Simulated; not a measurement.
# A GaAs/AlAs heterostructure: alignment and tunnelling, part 3 of 4

Is the second crystal in GaAs/AlAs a barrier for electrons, for holes, or both? The lead is GaAs zinc blende(111) and the layer set into it AlAs zinc blende(111), on a common net of side 4.066 Å (+0.0 % and +0.4 % against typed lattice constants near PBE's). Layer spacings come from each crystal relaxed along the normal on that net, and the joins take bond lengths estimated from both crystals. The first steps treat the bulk crystals alone. A measured valence offset exists (0.57 eV, GaAs higher) and is compared at the end.

PBE DFT, plane waves, PAW files (the session's first sound run).

So far, slowest decay in the lead, at its filling level (Å⁻¹): step 6 (transmission through the layer, stack GaAs 12 / AlAs 2 …) 0.0088.

**7. Transmission through the layer, stack GaAs 12 / AlAs 4, barrier thickness 6.6 Å**

Level of this step: PBE DFT, plane waves, PAW files; ballistic transmission by layer matching, the first crystal as both leads.

System of this step: GaAs (12) / AlAs (4). The cell holds 16 atoms: 8 As, 6 Ga and 2 Al. Its edges and angles: a = 4.066 Å, b = 4.066 Å, c = 26.571 Å, α = 85.6°, β = 94.4°, γ = 120.0°. Regions: 0: GaAs, 12 atoms (6 As and 6 Ga); 1: AlAs, 4 atoms (2 As and 2 Al). The structure's axis is c.

A thicker layer on the same net, with the same lead.

Input file input.yaml:

```yaml
crystal:
  lattice:
    - [4.066, 0.0, 0.0]
    - [-2.033, 3.5212592918, 0.0]
    - [-2.033, 1.1737530973, 26.4667438408]
  atoms:
    - { symbol: As, position: [0.0, 0.0, 0.0] }
    - { symbol: Ga, position: [0.343710821, 0.656289179, 0.031132463] }
    - { symbol: As, position: [0.3750360147, 0.6249639853, 0.1251080442] }
    - { symbol: Ga, position: [0.7187468357, 0.2812531643, 0.1562405072] }
    - { symbol: As, position: [0.7500720295, 0.2499279705, 0.2502160885] }
    - { symbol: Ga, position: [0.0937828505, -0.0937828505, 0.2813485515] }
    - { symbol: As, position: [0.1251080442, -0.1251080442, 0.3753241327] }
    - { symbol: Ga, position: [0.4688188652, 0.5311811348, 0.4064565957] }
    - { symbol: As, position: [0.500144059, 0.499855941, 0.5004321769] }
    - { symbol: Ga, position: [0.84385488, 0.15614512, 0.5315646399] }
    - { symbol: As, position: [0.8751800737, 0.1248199263, 0.6255402212] }
    - { symbol: Ga, position: [0.2188908947, -0.2188908947, 0.6566726842] }
    - { symbol: As, position: [0.2502382994, -0.2502382994, 0.7507148981] }
    - { symbol: Al, position: [0.5938865838, 0.4061134162, 0.7816597515] }
    - { symbol: As, position: [0.6251302551, 0.3748697449, 0.8753907654] }
    - { symbol: Al, position: [0.9687785396, 0.0312214604, 0.9063356188] }
kpoints:
  mp_grid: { grid: [8, 8, 1] }
scf:
  occupations: { method: fermi_dirac, width: 0.02585 }
  max_iter: 120
hamiltonian:
  xc: pbe
output:
  eigenvalues: true
  transmission:
    leads: [[5, 7]]
    kpoints: [[0.0, 0.0]]
    e_range: [-1.57, 2.03]
    de: 0.04
  write_potential: true
  write_density: true
  volumetric_format: npy
  elf: true
```

The run is started by

```sh
$ dft run input.yaml --threads 4 --pin off --max-ram 16384MiB --backend cpu --events-out ev --progress --plain --runs-dir out
```

Numbers of over 12 decimals in the logs are rounded to 6 here.

What it wrote:

```text
[...]
Crystal: 16 atoms, lattice volume = 378.936 Å³
Basis set: ecut = 420 eV, 7391 PW (Γ)
Bands: 123, of which v1, the nominal top of the filled ones, is band 102 counted from 1 (101 counted from 0)
Symmetry: 2 space group operations
k-points: 21 of 64 (time reversal used)
[...]
SCF iter   1: F=—  HF=-62628.374133 eV  |F-HF|=—  |Δ(HF+E_count)|=         —  Δρ=1.83e-3  dr2=3.14e-2  ethr=1.77e-3  ⟨swp⟩=6.0  Hψ=9328  notcnv=0  defer=32
[...]
SCF iter   9: F=-62628.362247 eV  HF=-62628.362247 eV  |F-HF|=8.88e-10  |Δ(HF+E_count)|=   3.33e-7  Δρ=2.88e-6  dr2=4.33e-8  ethr=4.90e-11  ⟨swp⟩=7.9  Hψ=9018  notcnv=0
SCF 1 converged in 9 iterations: F = -62628.362247 eV  dr2 = 4.33e-8
[...]
transmission: 5 of 34 steps passed
transmission: 13 of 34 steps passed
[...]
transmission: 34 of 34 steps passed
SCF converged after 9 iterations
Free energy (F): -62628.362247 eV
[...]
Internal energy: -62628.362240 eV  (E = F + TS)
E sigma→0 (E₀):  -62628.362244 eV
Entropy (-TS):   -0.000007 eV (-0.000 meV/atom)
Fermi energy:    7.408874 eV
[...]
--- Band table (eV; the first three rows and the last of 21) ---
  k-point 0: bands = [... 98 lower, 6.9991, 7.1616, 7.1887, 7.1887, 7.6069, 8.1295, 8.2391, 8.3606, ... 17 higher]
  k-point 1: bands = [... 98 lower, 6.6498, 6.8332, 6.9485, 7.0122, 8.8286, 9.1104, 9.1715, 9.2738, ... 17 higher]
  k-point 2: bands = [... 98 lower, 6.2718, 6.4062, 6.4240, 6.6145, 8.7257, 9.2745, 9.3702, 9.3799, ... 17 higher]
  k-point 20: bands = [... 98 lower, 5.8282, 5.8820, 6.1456, 6.1562, 8.2612, 8.6049, 8.9245, 8.9515, ... 17 higher]
--- Transmission ---
  basis      : 121 plane waves across, 34 finite elements along
  points     : 1, as listed
[...]
channels       : 0.000000e0 a spin
[...]
slowest decay  : 0.0055 /Å at (0.0000, 0.0000)
  junction   : crystal 0 to crystal 0, 12.41 to 35.57 Å
    transmission   : 0.000000e0 a spin
[...]
```

It took 32 s on 4 threads of Arm Neoverse V2, shared host; peak memory 1.6 GiB; 2.1 min of CPU time.

Numbers from this step:

- free energy: -62628.3622 eV
- Fermi energy: 7.409 eV
- potential step in the lower lead: 2 meV

One spin. Table of transmission, mean over the listed wavevectors by energy, zero at the Fermi level:

energy (eV), transmission, mean over the listed wavevectors and a bar:
```
   -1.410       0.83 #########
   -1.210       1.91 ####################
   -1.090       2.81 ##############################
   -1.010       2.71 #############################
   -0.810       2.08 ######################
   -0.610       1.49 ################
   -0.410       1.08 ############
   -0.210       0.81 #########
   -0.010       0.00 
    0.190       0.70 ########
    0.390       0.73 ########
    0.590       0.75 ########
    0.710       0.78 ########
    0.790       0.73 ########
    0.990       0.56 ######
    1.190       0.23 ##
    1.390       0.00 
    1.590       0.00 
    1.790       0.00 
    1.990       0.00
```

Valence density in the ca plane at fractional y = 0.000, with atoms of As and Al within 0.2 Å of it. It is the smooth field of the valence electrons, not physical close to the nuclei.

Values in units of 1e0 e/Å³, 6 rows by 16 columns, each cell a mean:
```
0.1 0.0 0.1 0.6 0.4 0.8 3.0 0.2 0.0 0.0 0.0 0.0 0.1 0.1 0.3 3.4
0.1 0.0 0.1 1.3 0.6 0.9 2.7 0.2 0.0 0.1 0.1 0.0 0.1 0.2 0.1 0.3
0.1 0.0 0.1 0.3 0.2 0.2 0.5 0.2 0.1 0.3 0.2 0.1 0.1 0.2 0.1 0.1
0.3 0.0 0.0 0.1 0.0 0.1 0.4 0.4 0.2 0.6 0.3 0.1 0.1 0.1 0.0 0.1
0.8 0.1 0.0 0.1 0.0 0.1 0.4 0.3 0.2 0.4 0.2 0.1 0.1 0.2 0.1 0.4
0.5 0.0 0.1 0.1 0.1 0.2 0.5 0.2 0.1 0.1 0.1 0.0 0.1 0.1 0.3 5.0
```
Columns run along c (16.0 Å, from fractional 0.40 to 1.00 of the cell), rows up along a (4.1 Å). Atoms in or near the plane, at fractional coordinates: Al at (0.91, 0.97).

Electrostatic potential energy in the ca plane at fractional y = 0.000, with atoms of As and Al within 0.2 Å of it. With pseudopotentials it is smooth inside the atoms' cores, unlike the true potential.

Ten even steps from '0' (-14 eV) to '9' (11 eV), each cell a mean:
```
95379999999999999875347898767899999986324787
32689999999999999877788999999999999973001575
56899999988778998655789999999999999872000575
88889999887667897423689999999999999974002687
88888999876567887434789999999999999987556898
88889999887678998766789999888899999998888999
88889999988888999876567898533689999999999999
77899999999999999863003785132279999999999999
23689999999999999840000573385269999999999999
73379999999999999730000573253279999999999999
97279999999999999850002786212689999998778898
```
Columns run along c (16.0 Å, from fractional 0.00 to 0.60 of the cell; values clipped at the 3rd and 97th percentile), rows up along a (4.1 Å). Atoms in or near the plane, at fractional coordinates: As at (0.00, 0.00).

ELF in the ca plane at fractional y = 0.000, with atoms of As and Al within 0.2 Å of it. It is the smooth field of the valence electrons, not physical close to the nuclei.

Values, 6 rows by 16 columns, each cell a mean:
```
0.36 0.05 0.20 0.25 0.33 0.64 0.53 0.46 0.03 0.05 0.04 0.03 0.23 0.11 0.65 0.58
0.13 0.05 0.26 0.21 0.32 0.65 0.56 0.46 0.07 0.23 0.18 0.05 0.37 0.49 0.41 0.57
0.27 0.05 0.18 0.26 0.27 0.54 0.68 0.38 0.35 0.64 0.57 0.14 0.45 0.57 0.13 0.18
0.55 0.09 0.08 0.19 0.09 0.20 0.33 0.27 0.56 0.72 0.70 0.19 0.46 0.54 0.12 0.23
0.60 0.14 0.08 0.14 0.05 0.18 0.35 0.28 0.48 0.68 0.56 0.11 0.43 0.59 0.40 0.60
0.58 0.10 0.09 0.23 0.21 0.49 0.71 0.43 0.17 0.34 0.20 0.04 0.29 0.17 0.65 0.55
```
Columns run along c (16.0 Å, from fractional 0.40 to 1.00 of the cell), rows up along a (4.1 Å). Atoms in or near the plane, at fractional coordinates: Al at (0.91, 0.97).

At the listed wavevectors the lead's channels close after -0.17 eV and open again at +0.03 eV (grid energies). At +0.23 eV, 0.2 eV over the upper of these grid energies, the mean transmission is 0.71, and at -0.37 eV it is 1.0. In the worse lead the potential repeats within 2 meV, which the program lets pass.

**8. Transmission through the layer, stack GaAs 12 / AlAs 6, barrier thickness 9.9 Å**

System of this step: GaAs (12) / AlAs (6). The cell holds 18 atoms: 9 As, 6 Ga and 3 Al. Cell: a = 4.066 Å, b = 4.066 Å, c = 29.767 Å, α = 90.0°, β = 90.0°, γ = 120.0°. Regions: 0: GaAs, 12 atoms (6 As and 6 Ga); 1: AlAs, 6 atoms (3 As and 3 Al). The structure's axis is c.

A thicker layer on the same net, with the same lead.

Input file input.yaml:

```yaml
crystal:
  lattice:
    - [4.066, 0.0, 0.0]
    - [-2.033, 3.5212592918, 0.0]
    - [0.0, 0.0, 29.7665080835]
  atoms:
    - { symbol: As, position: [0.0, 0.0, 0.0] }
    - { symbol: Ga, position: [0.3333333333, 0.6666666667, 0.0276812759] }
    - { symbol: As, position: [0.3333333333, 0.6666666667, 0.1112392004] }
    - { symbol: Ga, position: [0.6666666667, 0.3333333333, 0.1389204764] }
    - { symbol: As, position: [0.6666666667, 0.3333333333, 0.2224784009] }
    - { symbol: Ga, position: [0.0, 0.0, 0.2501596768] }
    - { symbol: As, position: [0.0, 0.0, 0.3337176013] }
    - { symbol: Ga, position: [0.3333333333, 0.6666666667, 0.3613988773] }
    - { symbol: As, position: [0.3333333333, 0.6666666667, 0.4449568018] }
    - { symbol: Ga, position: [0.6666666667, 0.3333333333, 0.4726380777] }
    - { symbol: As, position: [0.6666666667, 0.3333333333, 0.5561960022] }
    - { symbol: Ga, position: [0.0, 0.0, 0.5838772781] }
    - { symbol: As, position: [0.0, 0.0, 0.6674944488] }
    - { symbol: Al, position: [0.3333333333, 0.6666666667, 0.6950089125] }
    - { symbol: As, position: [0.3333333333, 0.6666666667, 0.7783493812] }
    - { symbol: Al, position: [0.6666666667, 0.3333333333, 0.805863845] }
    - { symbol: As, position: [0.6666666667, 0.3333333333, 0.8892043136] }
    - { symbol: Al, position: [0.0, 0.0, 0.9167187774] }
kpoints:
  mp_grid: { grid: [8, 8, 1] }
scf:
  occupations: { method: fermi_dirac, width: 0.02585 }
  max_iter: 120
hamiltonian:
  xc: pbe
output:
  eigenvalues: true
  transmission:
    leads: [[5, 7]]
    kpoints: [[0.0, 0.0]]
    e_range: [-1.57, 2.03]
    de: 0.04
  write_potential: true
  write_density: true
  volumetric_format: npy
```

What it wrote:

```text
[...]
Crystal: 18 atoms, lattice volume = 426.180 Å³
Basis set: ecut = 420 eV, 8343 PW (Γ)
Bands: 134, of which v1, the nominal top of the filled ones, is band 111 counted from 1 (110 counted from 0)
Symmetry: 6 space group operations
[...]
k-points: 10 of 64 (time reversal used)
[...]
k-point 2: bands = [... 107 lower, 6.1964, 6.3477, 6.3525, 6.5112, 8.6476, 9.1062, 9.2502, 9.2798, ... 19 higher]
  k-point 9: bands = [... 107 lower, 5.3663, 5.4021, 5.4316, 5.4437, 9.0874, 9.5775, 9.6278, 9.7591, ... 19 higher]
--- Transmission ---
  basis      : 121 plane waves across, 38 finite elements along
  points     : 1, as listed
[...]
channels       : 1.000000e0 a spin
[...]
junction   : crystal 0 to crystal 0, 12.41 to 38.87 Å
    transmission   : 1.690737e-1 a spin
[...]
[key lines of the parts left out:]
SCF converged after 9 iterations
Free energy (F): -68022.978159 eV
Fermi energy:    7.341487 eV
```

Elapsed: 22 s, on 4 threads; peak memory 1.5 GiB; 85 s of CPU time.

At the listed wavevectors the lead's channels close after -0.17 eV and open again at -0.01 eV (grid energies). At +0.19 eV, 0.2 eV over the upper of these grid energies, the mean transmission is 0.46, and at -0.37 eV it is 0.62. In the worse lead the potential repeats within 1.7 meV, which the program lets pass.

**9. T(E) of the stack, stack GaAs 12 / AlAs 8, barrier thickness 13.2 Å**

System of this step: GaAs (12) / AlAs (8). The cell holds 20 atoms: 10 As, 6 Ga and 4 Al. Cell: a = 4.066 Å, b = 4.066 Å, c = 33.149 Å, α = 93.5°, β = 86.5°, γ = 120.0°. Regions: 0: GaAs, 12 atoms (6 As and 6 Ga); 1: AlAs, 8 atoms (4 As and 4 Al). The structure's axis is c.

A thicker layer on the same net, with the same lead.

Input file input.yaml:

```yaml
crystal:
  lattice:
    - [4.066, 0.0, 0.0]
    - [-2.033, 3.5212592918, 0.0]
    - [2.033, -1.1737530973, 33.0662723262]
  atoms:
    - { symbol: As, position: [0.0, 0.0, 0.0] }
    - { symbol: Ga, position: [0.3250270355, 0.6749729645, 0.0249188936] }
    - { symbol: As, position: [0.2999538772, 0.7000461228, 0.1001383684] }
    - { symbol: Ga, position: [0.6249809127, 0.3750190873, 0.125057262] }
    - { symbol: As, position: [0.5999077544, 0.4000922456, 0.2002767368] }
    - { symbol: Ga, position: [-0.0750652101, 0.0750652101, 0.2251956304] }
    - { symbol: As, position: [-0.1001383684, 0.1001383684, 0.3004151051] }
    - { symbol: Ga, position: [0.2248886671, 0.7751113329, 0.3253339988] }
    - { symbol: As, position: [0.1998155088, 0.8001844912, 0.4005534735] }
    - { symbol: Ga, position: [0.5248425443, 0.4751574557, 0.4254723672] }
    - { symbol: As, position: [0.499769386, 0.500230614, 0.5006918419] }
    - { symbol: Ga, position: [-0.1752035785, 0.1752035785, 0.5256107356] }
    - { symbol: As, position: [-0.2002945147, 0.2002945147, 0.6008835441] }
    - { symbol: Al, position: [0.1247825759, 0.8752174241, 0.6256522722] }
    - { symbol: As, position: [0.0997746695, 0.9002253305, 0.7006759915] }
    - { symbol: Al, position: [0.4248517601, 0.5751482399, 0.7254447196] }
    - { symbol: As, position: [0.3998438537, 0.6001561463, 0.8004684389] }
    - { symbol: Al, position: [-0.2750790557, 0.2750790557, 0.825237167] }
    - { symbol: As, position: [-0.3000869621, 0.3000869621, 0.9002608863] }
    - { symbol: Al, position: [0.0249901285, 0.9750098715, 0.9250296145] }
kpoints:
  mp_grid: { grid: [8, 8, 1] }
scf:
  occupations: { method: fermi_dirac, width: 0.02585 }
  max_iter: 120
hamiltonian:
  xc: pbe
output:
  eigenvalues: true
  dos: { projected: true, e_range: [-5, 7], de: 0.05 }
  transmission:
    leads: [[5, 7]]
    kpoints: [[0.0, 0.0]]
    e_range: [-1.57, 2.03]
    de: 0.04
  write_potential: true
  write_density: true
  volumetric_format: npy
checkpoint:
  write: b8.run
  compress: false
  write_wavefunctions: false
```

What it wrote:

```text
[...]
Crystal: 20 atoms, lattice volume = 473.424 Å³
Basis set: ecut = 420 eV, 9219 PW (Γ)
Bands: 144, of which v1, the nominal top of the filled ones, is band 120 counted from 1 (119 counted from 0)
Symmetry: 2 space group operations
k-points: 21 of 64 (time reversal used)
[...]
k-point 2: bands = [... 116 lower, 6.1323, 6.2855, 6.2989, 6.4325, 8.5783, 9.0321, 9.1274, 9.1745, ... 20 higher]
  k-point 20: bands = [... 116 lower, 5.7155, 5.7745, 5.9601, 5.9606, 8.1452, 8.3014, 8.6428, 8.7162, ... 20 higher]
--- Transmission ---
  basis      : 121 plane waves across, 42 finite elements along
  points     : 1, as listed
[...]
channels       : 1.000000e0 a spin
[...]
junction   : crystal 0 to crystal 0, 12.41 to 42.17 Å
    transmission   : 1.543255e-1 a spin
[...]
[key lines of the parts left out:]
SCF converged after 9 iterations
Free energy (F): -73417.593847 eV
Fermi energy:    7.286532 eV
```

Wall time 55 s (4 threads); peak memory 2.1 GiB.

At the listed wavevectors the lead's channels close after -0.21 eV and open again at -0.01 eV (grid energies). At +0.19 eV, 0.2 eV over the upper of these grid energies, the mean transmission is 0.28, and at -0.41 eV it is 0.43. In the worse lead the potential repeats within 1.4 meV, which the program lets pass.

**10. Comparing the runs**

Times are for 4 threads of Arm Neoverse V2, shared host. The runs compared:

| no. | barrier thickness (Å) | potential step in the lower lead (meV) | time | memory (GiB) |
| --- | --- | --- | --- | --- |
| 1 | 3.3 | 2.3 | 25 s | 1.3 |
| 2 | 6.6 | 2 | 32 s | 1.6 |
| 3 | 9.9 | 1.7 | 22 s | 1.5 |
| 4 | 13.2 | 1.4 | 55 s | 2.1 |

The runs together. The transmission, mean over the listed wavevectors by energy, zero at the Fermi level:

| energy (eV) | 3.3 | 6.6 | 9.9 | 13.2 |
| --- | --- | --- | --- | --- |
| -1.4900 | 0.937 | 0.837 | 0.804 | 0.855 |
| -1.2500 | 0.938 | 0.820 | 1.94 | 1.65 |
| -1.1300 | 2.09 | 2.76 | 2.13 | 2.65 |
| -1.0900 | 2.28 | 2.81 | 2.20 | 2.48 |
| -1.0100 | 2.43 | 2.71 | 2.43 | 2.12 |
| -0.9300 | 2.47 | 2.49 | 2.66 | 2.13 |
| -0.8900 | 2.48 | 2.36 | 2.63 | 2.31 |
| -0.7700 | 2.45 | 1.95 | 1.74 | 1.71 |
| -0.4900 | 2.25 | 1.22 | 0.697 | 0.452 |
| -0.2500 | 1.74 | 0.864 | 0.576 | 0.374 |
| -0.0100 | 0 | 0 | 0.169 | 0.154 |
| 0.2300 | 0.932 | 0.710 | 0.470 | 0.281 |
| 0.5100 | 0.951 | 0.741 | 0.504 | 0.308 |
| 0.6700 | 0.965 | 0.777 | 0.565 | 0.332 |
| 0.7100 | 0.965 | 0.780 | 0.534 | 0.309 |
| 0.7500 | 0.983 | 0.758 | 0.507 | 0.288 |
| 0.9900 | 1.08 | 0.563 | 0.321 | 0.163 |
| 1.2300 | 1.01 | 0.117 | 0.0145 | 0 |
| 1.5100 | 0 | 0 | 0 | 0 |
| 1.7500 | 0 | 0 | 0 | 0 |
| 1.9900 | 0 | 0 | 0 | 0 |

**11. Band offsets**

This step: Band offsets by the line-up of averaged potentials, PBE DFT, plane waves, PAW files.

The middles of both crystals in the thickest stack are taken as bulk-like. The averaged potential there ties each bulk run's band edges to one scale.

Input file align.yaml:

```yaml
offset:
  left: { bulk: { run: GaAs.run }, window: [5.795, 12.418], period: 3.3112 }
  right: { bulk: { run: AlAs.run }, window: [23.443, 27.842], period: 3.2998 }
  interface: { run: b8.run, axis: 3 }
```

The run is started by

```sh
$ dft align-bands align.yaml -- --threads 4 --pin off
```

What it wrote:

```text
valence offset -0.443 eV, conduction offset +0.892 eV (right less left)
  left: levels by pbe on the potential of pbe; from 5.79 to 12.42 Å its average varies by 0.0008 eV and climbs by +0.0002; the bulk's density to 0.00 %
  right: levels by pbe on the potential of pbe; from 23.44 to 27.84 Å its average varies by 0.0041 eV and climbs by -0.0041; the bulk's density to 0.00 %
  line-up +0.1081 eV
```

It took 0.07 s on 4 threads.

This step gave:

```yaml
valence_band_offset: -0.4434 eV
conduction_band_offset: 0.8922 eV
line_up_of_the_mean_potentials: 0.1081 eV
climb_of_the_potential_across_the_left_window: 1.84e-4 eV
climb_of_the_potential_across_the_right_window: -0.004078 eV
```

The valence offset is -0.44 eV. Inside the windows the averaged potential varies by 0.0041 eV at most, within the program's limit of 0.03 eV. By hand: the valence edge lies +1.602 eV from the mean potential in the first crystal and +1.051 eV in the second, and the means differ by +0.108 eV across the join, so the offset is (+1.051) − (+1.602) + (+0.108) = -0.443 eV.

**12. The alignment as a diagram**

This step: Band alignment, PBE DFT, plane waves, PAW files.

No new run: the edges on one scale.

The band alignment (eV, zero at the valence edge of the left side):

|  | conduction bottom | valence top |
| --- | --- | --- |
| GaAs (PBE) | 0.14 | 0.00 |
| AlAs (PBE) | 1.04 | -0.44 |

(Part 3 of 4 ends here.)

[Logs are printed without paths, hosts, clocks, repeated set-up lines and the standing remarks that a program may print on its own settings, such as how far it seeks lower states.]

[Hosts, paths, dates, database ids (printed as entryN), source tags and the programs' standing remarks are cut or masked in the printed files.]
